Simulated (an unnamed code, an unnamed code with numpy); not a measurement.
Entries from a set of simulations; values are calculated unless marked as measured.

```
! title: ZnSe: band edges, effective masses and transport
! method: DFT r2SCAN, scalar-relativistic, plane waves, PAW; PAW set soft_1
! program: the unnamed code and the unnamed code with numpy post-processing
! settings of one run: cutoff 500 eV, 8×8×8 k-mesh, fixed occupations, PAW set soft 1
! cost: 5 runs, 46 s in all on 4 threads of Intel Xeon at 2.50GHz (Skylake/Cascade Lake), shared host (the runs of this entry)
! notes: The valence top is 3-fold degenerate, so holes have several branches whose masses depend on direction. Spin–orbit coupling, left out here, would split a branch off, which lowers the hole density of states and the p-type Seebeck coefficient. Semilocal functionals usually give gaps that are too small, and light masses that are too light along with them. Spin–orbit coupling is left out, which can shift and split bands of the heavier elements.
! gap: 1.862 eV, direct
! valence-band maximum: Γ
! conduction-band minimum: Γ
! electron masses (mₑ): 0.124, 0.124, 0.124
! hole masses along [100], from the top branch down (mₑ): 0.599, 0.599, 0.132
! hole masses along [111], from the top branch down (mₑ): 1.31, 1.31, 0.107
! Seebeck coefficient at 300 K, p-type 1e19 cm⁻³ (x, y, z): 393, 393, 393 µV/K
CELL_PARAMETERS angstrom
0.00000 2.83306 2.83306
2.83306 0.00000 2.83306
2.83306 2.83306 0.00000
ATOMIC_POSITIONS crystal
Se 0.00000 0.00000 0.00000
Zn 0.25000 0.25000 0.25000
```

```
! title: Band extrema and thermoelectric coefficients of BN (3C polytype, cell built by hand)
! method: DFT r2SCAN, scalar-relativistic, plane waves, PAW; PAW set soft_1
! program: the unnamed code and the unnamed code with numpy post-processing
! settings of one run: cutoff 600 eV, 10×10×10 k-mesh, fixed occupations, PAW set soft 1
! cost: 5 runs, 17 s in all on 4 threads of Intel Xeon at 2.50GHz (Skylake/Cascade Lake), shared host (the runs of this entry)
! notes: At 300 K and 1e18 cm⁻³ the holes give a Lorenz number of 2.38e-8 V²/K², against 1.86e-8 for one parabolic band: non-parabolic or further bands raise it, and so does an edge that the interpolation resolves poorly, so the value is rough. Semilocal functionals usually give gaps that are too small, and light masses that are too light along with them. Without spin–orbit coupling the valence top is threefold; the coupling would split off one band and change the heavy-hole masses. The cell was built by hand with ideal stacking and relaxed free-standing, without a substrate.
! gap: 4.995 eV, indirect
! valence-band maximum: Γ
! conduction-band minimum: X
! electron masses (mₑ): 0.291, 0.291, 0.871
! electron valleys: 3
! hole masses along [100], from the top branch down (mₑ): 0.504, 0.504, 0.445
! hole masses along [111], from the top branch down (mₑ): 1.21, 1.21, 0.219
! Seebeck coefficient at 300 K, n-type 1e19 cm⁻³ (x, y, z): -281, -281, -281 µV/K
! Seebeck coefficient at 300 K, p-type 1e19 cm⁻³ (x, y, z): 382, 382, 382 µV/K
CELL_PARAMETERS angstrom
0.00000 1.80438 1.80438
1.80438 0.00000 1.80438
1.80438 1.80438 0.00000
ATOMIC_POSITIONS crystal
B 0.00000 0.00000 0.00000
N 0.75000 0.75000 0.75000
```

[Launcher and loader lines and one remark on files are left out of these logs.]

[Logs are printed without paths, hosts, clocks, repeated set-up lines and the standing remarks that a program may print on its own settings, such as how far it seeks lower states.]

[Hosts, paths, dates, database ids (printed as entryN), source tags and the programs' standing remarks are cut or masked in the printed files.]
